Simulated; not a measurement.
# SiC/NbB2: a contact from a semiconductor to a metal, part 5 of 5

Aim: where the metal's Fermi level sits in the semiconductor's gap in SiC/NbB2, and what the stack passes. The semiconductor is SiC zinc blende(111), undoped, with its far face capped by hydrogen, and the metal is NbB2 AlB2(0001), with SiC wurtzite(0001) between them (whole bilayers). After relaxation the nearest pair at the metal is B–Si at 2.87 Å, at a slant, too long for a bond. The common net has a side of 3.09 Å, which strains the semiconductor by -0.2 %, the layer between by +0.0 % and the metal by -0.6 %, against typed lattice constants near PBE's. The first steps treat the bulk crystals alone.

PBE DFT, plane waves, PAW files; PAW set soft_1 (the session's first sound run).

So far, channels of the lower lead: step 6 (T(E) from the semiconductor into the metal, atomic planes …) 0.00926.

**7. The first cell with another functional, cutoff 500 eV**

This step: r2SCAN DFT, plane waves, PAW files; ballistic transmission by layer matching between semi-infinite leads; PAW set soft_1.

System of this step: SiC/NbB2. The cell holds 41 atoms: 11 C, 11 Si, 12 B, 6 Nb and 1 H. Its edges and angles: a = 3.090 Å, b = 3.090 Å, c = 61.800 Å, α = 90.0°, β = 90.0°, γ = 120.0°. Regions: left electrode, 14 atoms (7 C and 7 Si); barrier, 8 atoms (4 C and 4 Si); right electrode, 18 atoms (12 B and 6 Nb). Vacuum lies along c.

r2SCAN opens the gap somewhat, so the first cell is run again with it to see how the barriers share the change.

The input, input.yaml:

```yaml
crystal:
  lattice:
    - [3.09, 0.0, 0.0]
    - [-1.545, 2.6760184977, 0.0]
    - [0.0, 0.0, 61.799749681]
  atoms:
    - { symbol: C, position: [0.66666667, 0.33333333, 0.1310684921] }
    - { symbol: Si, position: [0.0, 0.0, 0.1413136169] }
    - { symbol: C, position: [0.0, 0.0, 0.1720012601] }
    - { symbol: Si, position: [0.33333333, 0.66666667, 0.182246385] }
    - { symbol: C, position: [0.33333333, 0.66666667, 0.2129340282] }
    - { symbol: Si, position: [0.66666667, 0.33333333, 0.2231791531] }
    - { symbol: C, position: [0.66666667, 0.33333333, 0.2538667963] }
    - { symbol: Si, position: [0.0, 0.0, 0.2641119211] }
    - { symbol: C, position: [0.0, 0.0, 0.2947995644] }
    - { symbol: Si, position: [0.33333333, 0.66666667, 0.3050446892] }
    - { symbol: C, position: [0.33333333, 0.66666667, 0.3357323324] }
    - { symbol: Si, position: [0.66666667, 0.33333333, 0.3459774573] }
    - { symbol: C, position: [0.66666667, 0.33333333, 0.376653907] }
    - { symbol: Si, position: [0.0, 0.0, 0.3869041726] }
    - { symbol: C, position: [0.0, 0.0, 0.4175847663] }
    - { symbol: Si, position: [0.33333333, 0.66666667, 0.42790374] }
    - { symbol: C, position: [0.33333333, 0.66666667, 0.458676776] }
    - { symbol: Si, position: [0.0, 0.0, 0.4689862103] }
    - { symbol: C, position: [0.0, 0.0, 0.4997697554] }
    - { symbol: Si, position: [0.33333333, 0.66666667, 0.5100950017] }
    - { symbol: C, position: [0.33333333, 0.66666667, 0.5410363868] }
    - { symbol: Si, position: [0.0, 0.0, 0.5517619139] }
    - { symbol: B, position: [0.33333333, 0.66666667, 0.5891903362] }
    - { symbol: B, position: [0.66666667, 0.33333333, 0.5881140196] }
    - { symbol: Nb, position: [0.0, 0.0, 0.6164726177] }
    - { symbol: B, position: [0.33333333, 0.66666667, 0.6429473522] }
    - { symbol: B, position: [0.66666667, 0.33333333, 0.6429473522] }
    - { symbol: Nb, position: [0.0, 0.0, 0.6700344168] }
    - { symbol: B, position: [0.33333333, 0.66666667, 0.6971214813] }
    - { symbol: B, position: [0.66666667, 0.33333333, 0.6971214813] }
    - { symbol: Nb, position: [0.0, 0.0, 0.7242085458] }
    - { symbol: B, position: [0.33333333, 0.66666667, 0.7512956103] }
    - { symbol: B, position: [0.66666667, 0.33333333, 0.7512956103] }
    - { symbol: Nb, position: [0.0, 0.0, 0.7783826748] }
    - { symbol: B, position: [0.33333333, 0.66666667, 0.8054697393] }
    - { symbol: B, position: [0.66666667, 0.33333333, 0.8054697393] }
    - { symbol: Nb, position: [0.0, 0.0, 0.8325568038] }
    - { symbol: B, position: [0.33333333, 0.66666667, 0.8596438683] }
    - { symbol: B, position: [0.66666667, 0.33333333, 0.8596438683] }
    - { symbol: Nb, position: [0.0, 0.0, 0.8867309328] }
    - { symbol: H, position: [0.66666667, 0.33333333, 0.1132690672] }
kpoints:
  mp_grid: { grid: [12, 12, 1] }
scf:
  occupations: { method: fermi_dirac, width: 0.1 }
  max_iter: 150
hamiltonian:
  xc: r2scan
  pseudopotentials: { kind: paw, paw: { folder: soft_1 } }
efield:
  axis: 3
  dipole_correction: true
output:
  transmission:
    kmesh: [18, 18]
    e_range: [-2.5, 2.5]
    de: 0.05
    leads: [[5, 7], [31, 34]]
  dos: { projected: true, e_range: [-6, 5], de: 0.05 }
  write_potential: true
  write_density: true
  volumetric_format: npy
```

Started as:

```bash
$ dft run input.yaml --threads 4 --pin off --max-ram 10240MiB --backend cpu --events-out ev --progress --plain --runs-dir out
```

Numbers of over 12 decimals in the logs are rounded to 6 here.

What it wrote:

```text
[...]
Crystal: 41 atoms, lattice volume = 511.016 Å³
Basis set: ecut = 500 eV, 13053 PW (Γ), exchange–correlation on 96×96×1920 points (64 copies of the dense FFT grid, shifted against one another)
Bands: 143, of which v1, the nominal top of the filled ones, is band 102 counted from 1 (101 counted from 0)
Symmetry: 6 space group operations
[...]
k-points: 19 of 144 (time reversal used)
[...]
SCF iter   1: F=—  HF=-39124.976327 eV  |F-HF|=—  |Δ(HF+E_count)|=         —  Δρ=1.26e-1  dr2=3.27e2  dr2_τ=1.09e1  ethr=3.10e-3  p=0.004 e·Å  D=1.58e-3 V/Å  ΔV_dip=-0.10 eV  dr2_dipole=7.85e1  V_vac-E_F(+/−)=7.06/7.21 eV  ⟨swp⟩=8.5  Hψ=15906  notcnv=0  defer=166
[...]
SCF iter  20: F=-39090.590811 eV  HF=-39090.590811 eV  |F-HF|=6.27e-8  |Δ(HF+E_count)|=   3.59e-8  Δρ=1.71e-6  dr2=5.08e-8  dr2_τ=4.18e-10  ethr=4.93e-11  p=-0.084 e·Å  D=-2.97e-2 V/Å  ΔV_dip=1.83 eV  dr2_dipole=3.27e-8  V_vac-E_F(+/−)=4.62/2.81 eV  ⟨swp⟩=28.2  Hψ=16842  notcnv=0
[...]
SCF 1 converged in 20 iterations: F = -39090.590811 eV  dr2 = 5.08e-8
[...]
transmission: 168 of 1665 steps passed
transmission: 336 of 1665 steps passed
[...]
transmission: 1665 of 1665 steps passed
[...]
SCF converged after 20 iterations
Free energy (F): -39090.590811 eV
[...]
Internal energy: -39090.372387 eV  (E = F + TS)
E sigma→0 (E₀):  -39090.481599 eV
Entropy (-TS):   -0.218424 eV (-5.327 meV/atom)
Fermi energy:    10.038414 eV
Dipole field:    D = -0.029535 V/Å  (p = -0.083409 e·Å, saw-weighted, corrected)
Work function:   Φ+ = 4.6155 eV (in doubt: plateau slope 2.0e-1 eV/Å)   Φ− = 2.8181 eV
[...]
--- Band table (eV; the first three rows and the last of 19) ---
  k-point 0: bands = [... 98 lower, 8.8161, 9.2896, 9.4163, 9.4163, 9.4383, 9.4383, 9.6750, 10.0602, ... 37 higher]
  k-point 1: bands = [... 98 lower, 9.0731, 9.1497, 9.2877, 9.5127, 9.8460, 9.8554, 9.9359, 10.2047, ... 37 higher]
  k-point 2: bands = [... 98 lower, 9.0138, 9.4828, 9.5059, 9.8322, 10.0292, 10.1652, 10.2160, 10.3359, ... 37 higher]
  k-point 18: bands = [... 98 lower, 9.3109, 9.3110, 10.4000, 10.4299, 10.4319, 11.2042, 11.3069, 11.4066, ... 37 higher]
--- Transmission ---
  basis      : 85 plane waves across, 45 finite elements along
  points     : 37, standing for a mesh of 18 x 18
[...]
channels       : 0.000000e0 a spin
[...]
slowest decay  : 0.1053 /Å at (0.5000, 0.0000)
[...]
channels       : 1.330247e0 a spin
[...]
slowest decay  : 0.0185 /Å at (0.3333, 0.3333)
  junction   : crystal 0 to crystal 1, 19.48 to 44.49 Å
    transmission   : 0.000000e0 a spin
[...]
```

Run time: 11 min. Hardware: 4 threads of Arm Neoverse N1, shared host; peak memory 4.1 GiB; 42 min of CPU time.

Numbers from this step:

```
free energy                      : -39090.5908 eV
Fermi energy                     : 10.04 eV
channels of the lower lead       : 0
potential step in the lower lead : 5.5 meV
potential step in the upper lead : 17.2 meV
```

One spin. Transmission, zone mean against energy, zero at the Fermi level:

```
energy (eV)  transmission, zone mean
      -2.50                    0.116
      -2.35                   0.0556
      -2.25                   0.0653
      -2.15                   0.0715
      -2.10                   0.0637
      -1.95                   0.0601
      -1.80                   0.0277
      -1.70                   0.0213
      -1.55                        0
      -1.40                        0
      -1.30                        0
      -1.15                        0
      -1.00                        0
      -0.90                        0
      -0.75                        0
      -0.60                        0
      -0.45                        0
      -0.35                        0
      -0.20                        0
      -0.05                        0
       0.00                        0
       0.05                        0
       0.20                        0
       0.35                        0
       0.45                   1.1e-6
       0.60                   3.1e-4
       0.75                   5.3e-4
       0.90                   8.4e-4
       1.00                  0.00134
       1.15                  0.00217
       1.30                  0.00501
       1.40                  0.00830
       1.55                   0.0135
       1.70                   0.0177
       1.80                   0.0205
       1.85                   0.0481
       1.95                   0.0299
       2.10                   0.0327
       2.25                   0.0758
       2.35                   0.0874
       2.50                    0.116
```

One spin. The open channels, zone mean by energy, zero at the Fermi level:

```
energy (eV)  lower lead  upper lead
      -2.50       0.824       0.528
      -2.35       0.676       0.380
      -2.25       0.583       0.269
      -2.10       0.435       0.231
      -1.95       0.306       0.188
      -1.80       0.213       0.225
      -1.70       0.157        0.25
      -1.55           0       0.380
      -1.40           0       0.491
      -1.30           0       0.528
      -1.15           0       0.701
      -1.00           0       0.830
      -0.90           0       0.830
      -0.75           0       0.904
      -0.60           0        1.03
      -0.45           0       0.997
      -0.35           0        1.05
      -0.20           0        1.27
      -0.05           0        1.37
       0.00           0        1.33
       0.05           0        1.38
       0.20     0.00926        1.55
       0.35      0.0278        1.57
       0.45      0.0648        1.70
       0.60      0.0648        1.81
       0.75       0.120        2.03
       0.90       0.139        2.02
       1.00       0.176        1.96
       1.15       0.213        2.11
       1.30       0.306        1.87
       1.40       0.306        1.76
       1.55       0.343        1.83
       1.70       0.343        1.76
       1.80       0.361        1.73
       1.95       0.472        1.77
       2.10       0.528        1.56
       2.25       0.602        1.59
       2.35       0.602        1.94
       2.50       0.639        1.94
```

Projected DOS an atom over height of the atomic layer and energy from the Fermi level. Layers: H C Si C Si C Si C Si C Si C Si C Si C Si C Si C Si C Si B2 Nb B2 Nb B2 Nb B2 Nb B2 Nb B2 Nb; projections on atoms miss part of the total, and the computed bands can run out at the top of the range; a column is the mean of 3 neighbouring layers, the last of those left over.

Ten even steps from '0' (0.00 states/eV) to '9' (1.06 states/eV), each cell a mean:
```
223232323332
222222323233
223332224357
111111218477
111112219695
011111119585
000000016367
000000016478
000000015465
000000025356
000000024247
000000002128
000000001126
110101132011
122312132023
243434233124
363546333233
254546544353
354545447564
254544336674
343434335563
233333233442
```
Columns: height of the atomic layer (Å) from 7.94 to 54.0 (not evenly spaced); rows upwards: energy from the Fermi level (eV) from -6 to 5.

The semiconductor's channels close between -1.60 and +0.20 eV. In the worse lead the potential repeats within 17 meV, which the program lets pass. At one or more of this run's solves the program warned of density in the dipole ramp over its bound, where dipole, forces and levels can be off.

**8. The same cell, other settings: hamiltonian.dispersion = "d4"**

This step: PBE DFT, plane waves, PAW files; ballistic transmission by layer matching between semi-infinite leads; changed: hamiltonian.dispersion = "d4"; PAW set soft_1.

It is meant to test that a pairwise dispersion term, which adds to the energy and not to the potential, leaves the transmission of fixed atoms as it is. Where the input is shown as a difference, that is against the step before, not the twin.

input.yaml, as its differences from that of step 7:

```diff
@@ -53,3 +53,4 @@
 hamiltonian:
-  xc: r2scan
+  xc: pbe
+  dispersion: d4
   pseudopotentials: { kind: paw, paw: { folder: soft_1 } }
```

What it wrote:

```text
[...]
Crystal: 41 atoms, lattice volume = 511.016 Å³
Basis set: ecut = 420 eV, 9975 PW (Γ)
Bands: 143, of which v1, the nominal top of the filled ones, is band 102 counted from 1 (101 counted from 0)
Symmetry: 6 space group operations
[...]
k-points: 19 of 144 (time reversal used)
[...]
SCF iter   1: F=—  HF=-39024.772813 eV  |F-HF|=—  |Δ(HF+E_count)|=         —  Δρ=1.32e-1  dr2=3.53e2  ethr=3.10e-3  p=0.005 e·Å  D=1.61e-3 V/Å  ΔV_dip=-0.10 eV  dr2_dipole=7.92e1  V_vac-E_F(+/−)=7.20/7.35 eV  ⟨swp⟩=8.4  Hψ=15274  notcnv=0  defer=149
[...]
SCF iter  28: F=-38982.206158 eV  HF=-38982.206158 eV  |F-HF|=8.97e-8  |Δ(HF+E_count)|=   4.50e-8  Δρ=1.39e-6  dr2=8.08e-8  ethr=4.93e-11  p=-0.078 e·Å  D=-2.75e-2 V/Å  ΔV_dip=1.70 eV  dr2_dipole=1.65e-8  V_vac-E_F(+/−)=4.58/2.91 eV  ⟨swp⟩=24.8  Hψ=17193  notcnv=0
[...]
WARN: dispersion: an atom stands within reach of a switch of its C6 between two reference coordination numbers of its element: through that C6 alone, e_disp changes by 0.025 eV or more while the distances to its neighbours run over a stretch of 0.05 Å that contains this geometry (sites counted from 0 in the run's list of atoms or, in a supercell that it derives, in that cell's: here a list of 41) — site 21 (Si): coordination number 3.641 (about 3.26 to 4.02 with every neighbour 0.05 Å farther or nearer), switch near 3.234 between the references 3.667 (weight 0.99) and 2.800 (weight 0.01), e_disp changing by some 0.07 eV. [rest of the remark cut]
SCF 1 converged in 28 iterations: F = -38982.206158 eV  dr2 = 8.08e-8
[...]
transmission: 165 of 1628 steps passed
transmission: 329 of 1628 steps passed
[...]
transmission: 1628 of 1628 steps passed
[...]
SCF converged after 28 iterations
Free energy (F): -38982.206158 eV
[...]
Internal energy: -38981.970144 eV  (E = F + TS)
E sigma→0 (E₀):  -38982.088151 eV
Entropy (-TS):   -0.236014 eV (-5.756 meV/atom)
Fermi energy:    9.936820 eV
Dipole field:    D = -0.027358 V/Å  (p = -0.077260 e·Å, saw-weighted, corrected)
Work function:   Φ+ = 4.5744 eV (in doubt: plateau slope 2.3e-1 eV/Å)   Φ− = 2.9183 eV
[...]
--- Band table (eV; the first three rows and the last of 19) ---
  k-point 0: bands = [... 98 lower, 8.7888, 9.2095, 9.3490, 9.3490, 9.3655, 9.3655, 9.5559, 9.9025, ... 37 higher]
  k-point 1: bands = [... 98 lower, 9.0321, 9.0962, 9.2329, 9.4318, 9.7609, 9.7638, 9.7834, 10.0598, ... 37 higher]
  k-point 2: bands = [... 98 lower, 8.9742, 9.4124, 9.4333, 9.7415, 9.8899, 10.0377, 10.0983, 10.1885, ... 37 higher]
  k-point 18: bands = [... 98 lower, 9.2762, 9.2763, 10.2916, 10.2968, 10.3243, 11.0528, 11.1515, 11.2036, ... 37 higher]
--- Transmission ---
  basis      : 73 plane waves across, 44 finite elements along
  points     : 37, standing for a mesh of 18 x 18
[...]
channels       : 0.000000e0 a spin
[...]
slowest decay  : 0.0762 /Å at (0.5000, 0.0000)
[...]
channels       : 1.330247e0 a spin
[...]
slowest decay  : 0.0452 /Å at (0.3333, 0.3333)
  junction   : crystal 0 to crystal 1, 19.48 to 44.49 Å
    transmission   : 0.000000e0 a spin
[...]
```

Wall time 7.9 min (4 threads); peak memory 2.7 GiB; 31 min of CPU time.

Numbers from this step:

- free energy: -38982.2062 eV
- Fermi energy: 9.937 eV
- potential step in the lower lead: 14.3 meV
- potential step in the upper lead: 17.6 meV

One spin. Table of transmission, zone mean by energy, zero at the Fermi level:

energy (eV), transmission, zone mean and a bar:
```
   -2.400      0.124 ########################
   -2.350      0.133 #########################
   -2.200      0.068 #############
   -2.000      0.071 #############
   -1.800      0.058 ###########
   -1.600      0.039 #######
   -1.400      0.008 ##
   -1.200      0.000 
   -1.000      0.000 
   -0.800      0.000 
   -0.600      0.000 
   -0.400      0.000 
   -0.200      0.000 
    0.000      0.000 
    0.200      0.000 
    0.400      0.000 
    0.600      0.001 
    0.800      0.001 
    1.000      0.002 
    1.200      0.006 #
    1.400      0.013 ##
    1.600      0.020 ####
    1.800      0.047 #########
    2.000      0.068 #############
    2.200      0.115 ######################
    2.350      0.157 ##############################
    2.400      0.145 ############################
```

One spin. Open channels, zone mean against energy, zero at the Fermi level:

```
energy (eV)  lower lead  upper lead
     -2.400        1.13       0.528
     -2.200       0.861       0.343
     -2.000       0.620       0.231
     -1.800       0.435       0.225
     -1.600       0.287        0.25
     -1.400       0.120       0.509
     -1.200           0       0.602
     -1.000           0       0.756
     -0.800           0       0.830
     -0.600           0        1.03
     -0.400           0        1.02
     -0.200           0        1.24
      0.000           0        1.33
      0.200     0.00926        1.55
      0.400      0.0648        1.72
      0.600       0.120        1.81
      0.800       0.139        2.00
      1.000       0.176        2.00
      1.200       0.306        1.92
      1.400       0.343        1.83
      1.600       0.361        1.74
      1.800       0.472        1.69
      2.000       0.528        1.56
      2.200       0.602        1.71
      2.400       0.639        1.94
```

Projected DOS an atom over height of the atomic layer and energy from the Fermi level. Layers: H C Si C Si C Si C Si C Si C Si C Si C Si C Si C Si C Si B2 Nb B2 Nb B2 Nb B2 Nb B2 Nb B2 Nb; projections on atoms miss part of the total, and the computed bands can run out at the top of the range; a column is the mean of 3 neighbouring layers, the last of those left over.

Values in states/eV, 22 rows by 12 columns, each cell a mean:
```
0.26 0.26 0.33 0.27 0.33 0.27 0.32 0.29 0.44 0.37 0.39 0.26
0.26 0.27 0.34 0.29 0.33 0.28 0.39 0.30 0.40 0.29 0.41 0.38
0.25 0.30 0.35 0.28 0.29 0.26 0.31 0.23 0.43 0.31 0.53 0.76
0.19 0.20 0.26 0.24 0.30 0.25 0.29 0.30 0.80 0.42 0.56 0.62
0.17 0.15 0.16 0.14 0.17 0.23 0.27 0.19 1.06 0.68 1.18 0.76
0.09 0.13 0.16 0.13 0.16 0.16 0.15 0.16 1.01 0.64 0.91 0.47
0.03 0.08 0.08 0.08 0.10 0.09 0.08 0.23 0.81 0.44 0.80 0.79
0.02 0.06 0.08 0.07 0.08 0.04 0.02 0.13 0.67 0.49 0.83 0.98
0.01 0.03 0.04 0.03 0.04 0.02 0.01 0.14 0.64 0.47 0.70 0.74
0.00 0.01 0.02 0.02 0.01 0.01 0.03 0.24 0.57 0.38 0.59 0.82
0.00 0.00 0.00 0.00 0.00 0.01 0.03 0.24 0.46 0.30 0.48 0.95
0.00 0.00 0.00 0.00 0.00 0.00 0.01 0.06 0.25 0.21 0.31 0.91
0.05 0.04 0.02 0.04 0.02 0.06 0.06 0.12 0.21 0.10 0.20 0.49
0.17 0.24 0.17 0.28 0.16 0.24 0.21 0.51 0.34 0.09 0.15 0.16
0.24 0.46 0.33 0.47 0.30 0.41 0.26 0.34 0.28 0.12 0.24 0.36
0.33 0.65 0.43 0.61 0.45 0.61 0.37 0.41 0.38 0.19 0.35 0.50
0.32 0.61 0.42 0.60 0.44 0.71 0.53 0.41 0.43 0.31 0.49 0.44
0.35 0.63 0.47 0.58 0.44 0.63 0.55 0.47 0.71 0.54 0.70 0.46
0.31 0.65 0.53 0.63 0.51 0.54 0.43 0.44 0.77 0.65 0.76 0.48
0.32 0.52 0.39 0.48 0.40 0.48 0.35 0.40 0.73 0.76 0.79 0.45
0.33 0.39 0.34 0.42 0.37 0.41 0.33 0.36 0.45 0.47 0.51 0.32
0.37 0.32 0.32 0.37 0.32 0.34 0.31 0.29 0.42 0.40 0.44 0.31
```
Columns: height of the atomic layer (Å) from 7.94 to 54.0 (not evenly spaced); rows upwards: energy from the Fermi level (eV) from -6 to 5.

The mean transmission between -2.50 and +2.50 eV is 0.0317 against 0.0317 in the twin: no change within 1 %. At one or more of this run's solves the program warned of density in the dipole ramp over its bound, where dipole, forces and levels can be off.

**9. Summary of results**

| Property | Result |
| --- | --- |
| valence edge of the semiconductor lead against the Fermi level, 8 planes | -1.30 eV |
| conduction edge of the semiconductor lead against the Fermi level, 8 planes | +0.10 eV |
| valence edge of the semiconductor lead against the Fermi level, 16 planes | -1.40 eV |
| conduction edge of the semiconductor lead against the Fermi level, 16 planes | +0.00 eV |
| valence edge of the semiconductor lead against the Fermi level, r2SCAN | -1.60 eV |
| conduction edge of the semiconductor lead against the Fermi level, r2SCAN | +0.20 eV |

What this shows: The metal's Fermi level lies in the gap of the semiconductor, 0.10 eV under the first conduction channel and 1.30 eV over the last valence one, as read in the lead, away from the contact; bands can bend on the way there. The edges are read from the typed mesh and energy grid, to 0.05 eV at best. Adding 8 atomic planes to the layer under the metal moves the conduction edge by -0.10 eV. The added planes are copies of a relaxed pair, not bulk, so this is no clean test of a field. r2SCAN moves the edges to -1.60 and +0.20 eV, 1.80 eV apart on the grid against 1.40 eV. The semiconductor is undoped and only a few nanometres thick, with its far face capped by hydrogen. A semilocal functional narrows gaps, and the two barriers add up to the gap, so their sum is too small. No spin-orbit coupling, phonons, disorder or image charges enter; the interfaces are ordered, one cell wide and lattice-matched by strain. Semilocal gaps are too small, which can bring a band edge of the barrier nearer to the Fermi level than it is.

[Logs are printed without paths, hosts, clocks, repeated set-up lines and the standing remarks that a program may print on its own settings, such as how far it seeks lower states.]

[Hosts, paths, dates, database ids (printed as entryN), source tags and the programs' standing remarks are cut or masked in the printed files.]
